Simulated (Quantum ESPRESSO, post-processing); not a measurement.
# Ga2S2, 1 layer, stepped through biaxial strain, part 8 of 8

Wanted: a table for Ga2S2, 1 layer against biaxial strain, and what can be fitted to it.

Quantum ESPRESSO 7.5; plane-wave DFT, PBE, GBRV ultrasoft pseudopotentials.

So far. Step 7 (Relaxation with pw.x, -3 %): The relaxation lowers the energy by 6 meV an atom. Step 9 (Relaxing the ions, 3 %): The relaxation lowers the energy by 5 meV an atom.

### 11. Relaxing the ions, 4 % (continued)

The steps of the relaxation:

```
step  energy less that of the first step (eV)  largest force (eV/Å)
   1                                   0.0000                0.4914
   2                                  -0.0155                0.3423
   3                                  -0.0237                0.2108
   4                                  -0.0270                0.1326
   5                                  -0.0284                0.1589
   6                                  -0.0301                0.1503
   7                                  -0.0322                0.0925
   8                                  -0.0328                0.0154
   9                                  -0.0328                0.0053
```

The atoms that moved most (Å):

```
atom     dx     dy      dz  length
  S4  0.000  0.000  -0.066   0.066
  S1  0.000  0.000   0.066   0.066
```

Final coordinates:

```xyz
4
Lattice="3.7686 0.0000 0.0000 -1.8843 3.2637 0.0000 0.0000 0.0000 19.4388" Properties=species:S:1:pos:R:3
S     0.0000    2.1758    7.4625
Ga    0.0000    0.0000    8.4808
Ga    0.0000    0.0000   10.9580
S     0.0000    2.1758   11.9763
```

The relaxation lowers the energy by 8 meV an atom.

Numbers from this step:

| Property | Result |
| --- | --- |
| free energy | -11960.3442 eV |
| Fermi energy | -0.8724 eV |

### 12. Ground state, 4 %

Input file m8.scf.in:

```
&control
  prefix = 'm8.scf'
  outdir = './out'
  pseudo_dir = './pseudo'
  calculation = 'scf'
  tprnfor = .true.
/
&system
  ibrav = 0
  nat = 4
  ntyp = 2
  ecutwfc = 40
  ecutrho = 200
  occupations = 'smearing'
  smearing = 'fd'
  degauss = 0.002
  nbnd = 29
/
&electrons
  conv_thr = 1e-09
  mixing_beta = 0.4
  electron_maxstep = 120
  mixing_mode = 'plain'
/
ATOMIC_SPECIES
  S   32.0600  s_pbe_v1.4.uspp.F.UPF
  Ga  69.7230  ga_pbe_v1.4.uspp.F.UPF
CELL_PARAMETERS angstrom
  3.76858500512000 0.00000000000000 0.00000000000000
  -1.88429250256000 3.26369035096000 0.00000000000000
  0.00000000000000 0.00000000000000 19.43875161000000
ATOMIC_POSITIONS crystal
  S   0.333333333300 0.666666666700 0.383897585900
  Ga  0.000000000000 0.000000000000 0.436282534800
  Ga  0.000000000000 0.000000000000 0.563717465200
  S   0.333333333300 0.666666666700 0.616102414100
K_POINTS automatic
  12 12 1 0 0 0
```

Run with:

```bash
$ OMP_NUM_THREADS=1 mpirun -n 4 pw.x -nk 4 -in m8.scf.in > m8.scf.out
```

What it wrote:

```text
[banner, memory and clock lines left out]
Program PWSCF v.7.5 starts
[...]
Message from routine setup:
[...]
number of electrons       =        50.00
     number of Kohn-Sham states=           29
     kinetic-energy cutoff     =      40.0000  Ry
     charge density cutoff     =     200.0000  Ry
[...]
number of k points=    19  Fermi-Dirac smearing, width (Ry)=  0.0020
[...]
Dense  grid:    76935 G-vectors     FFT dimensions: (  36,  36, 180)
[...]
negative rho (up, down):  2.256E-03 0.000E+00
     Starting wfcs are   32 randomized atomic wfcs
[...]
negative rho (up, down):  1.229E-03 0.000E+00
[...]
estimated scf accuracy    <       8.71131936 Ry
[...]
negative rho (up, down):  8.905E-04 0.000E+00
[...]
estimated scf accuracy    <       1.01742164 Ry
[...]
negative rho (up, down):  6.468E-04 0.000E+00
[...]
estimated scf accuracy    <       0.11488394 Ry
[...]
negative rho (up, down):  5.230E-04 0.000E+00
[...]
estimated scf accuracy    <       0.01668632 Ry
[...]
negative rho (up, down):  4.383E-04 0.000E+00
[...]
estimated scf accuracy    <       0.00899549 Ry
[...]
negative rho (up, down):  3.869E-04 0.000E+00
[...]
estimated scf accuracy    <       0.00059194 Ry
[...]
negative rho (up, down):  3.559E-04 0.000E+00
[...]
estimated scf accuracy    <       0.00016852 Ry
[...]
negative rho (up, down):  3.376E-04 0.000E+00
[...]
estimated scf accuracy    <       0.00003131 Ry
[...]
negative rho (up, down):  3.269E-04 0.000E+00
[...]
estimated scf accuracy    <       0.00000078 Ry
[...]
negative rho (up, down):  3.202E-04 0.000E+00
[...]
estimated scf accuracy    <       0.00000138 Ry
[...]
negative rho (up, down):  3.163E-04 0.000E+00
[...]
estimated scf accuracy    <       0.00000010 Ry
[...]
negative rho (up, down):  3.139E-04 0.000E+00
[...]
estimated scf accuracy    <          7.4E-09 Ry
[...]
negative rho (up, down):  3.124E-04 0.000E+00
[...]
estimated scf accuracy    <          3.1E-09 Ry
[...]
negative rho (up, down):  3.103E-04 0.000E+00
[...]
the Fermi energy is    -0.7724 ev
!    total energy              =    -879.06370566 Ry
     estimated scf accuracy    <          1.7E-11 Ry
     smearing contrib. (-TS)   =      -0.00000000 Ry
     internal energy E=F+TS    =    -879.06370566 Ry
[...]
one-electron contribution =   -3016.20842851 Ry
     hartree contribution      =    1509.81603060 Ry
     xc contribution           =    -113.85863505 Ry
     ewald contribution        =     741.18732729 Ry
     convergence has been achieved in  14 iterations
     negative rho (up, down):  3.103E-04 0.000E+00
[...]
Total force =     0.000497     Total SCF correction =     0.000012
[...]
```

Elapsed: 32 s, on 4 MPI ranks of Arm Neoverse V1, shared host; peak memory 0.63 GiB; 2.1 min of CPU time.

Read from the output:

* free energy: -11960.2710 eV
* Fermi energy: -0.7724 eV
* valence top, on the run's zero: -1.503 eV
* conduction bottom, on the run's zero: 0.01144 eV
* gap by band count: 1.514 eV

### 13. The series side by side

The series in one table, energies over the lowest:

```
biaxial strain  energy (eV)  gap along the path (eV)  upper vacuum level over the valence top of the mesh (eV)  lower vacuum level over that top (eV)
          -4 %       0.1364                    2.757                                                     6.473                                  6.473
          -3 %       0.0767                    2.741                                                     6.419                                  6.419
          -2 %       0.0348                    2.662                                                     6.361                                  6.361
          -1 %       0.0096                    2.583                                                       6.3                                    6.3
           0 %       0.0000                    2.401                                                     6.241                                  6.241
           1 %       0.0049                    2.165                                                     6.188                                  6.188
           2 %       0.0232                     1.94                                                     6.143                                  6.143
           3 %       0.0539                    1.721                                                     6.102                                  6.102
           4 %       0.0961                    1.514                                                     6.068                                  6.068
```

### 14. A check by hand

A parabola through the energies within ±2 % has E = 72.50 eV × ε² -0.279 eV × ε; for the curvature, over A = 11.372 Å² this is 72.50 × 1/11.372 × 16.02 = 102 N/m.

### 15. Results

```
C11 + C12                                                               : 102 N/m
gap along the path, at -4 % and at 4 %                                  : 2.76, 1.51 eV
upper vacuum level over the valence top of the mesh, at -4 % and at 4 % : 6.47, 6.07 eV
lower vacuum level over that top, at -4 % and at 4 %                    : 6.47, 6.07 eV
```

What this shows: The series holds 9 members; C11 + C12: 102 N/m (PBE, GBRV ultrasoft). The energy is lowest near zero strain. From -4 % to 4 % the gap along the path falls from 2.76 to 1.51 eV. From -4 % to 4 % the upper vacuum level over the valence top of the mesh falls from 6.47 to 6.07 eV. From -4 % to 4 % the lower vacuum level over that top falls from 6.47 to 6.07 eV. Semilocal gaps are too small; the 1×1 cell can't ripple over many cells under compression as a free sheet would. No spin-orbit coupling.

[Logs are printed without paths, hosts, clocks, repeated set-up lines and the standing remarks that a program may print on its own settings, such as how far it seeks lower states.]

[Hosts, paths, dates, database ids (printed as entryN), source tags and the programs' standing remarks are cut or masked in the printed files.]

[Maps of the electrostatic potential energy from the unnamed code leave out the sawtooth potential of an applied field or a dipole correction, so their vacuum need not be flat; planar profiles and work functions include it.]
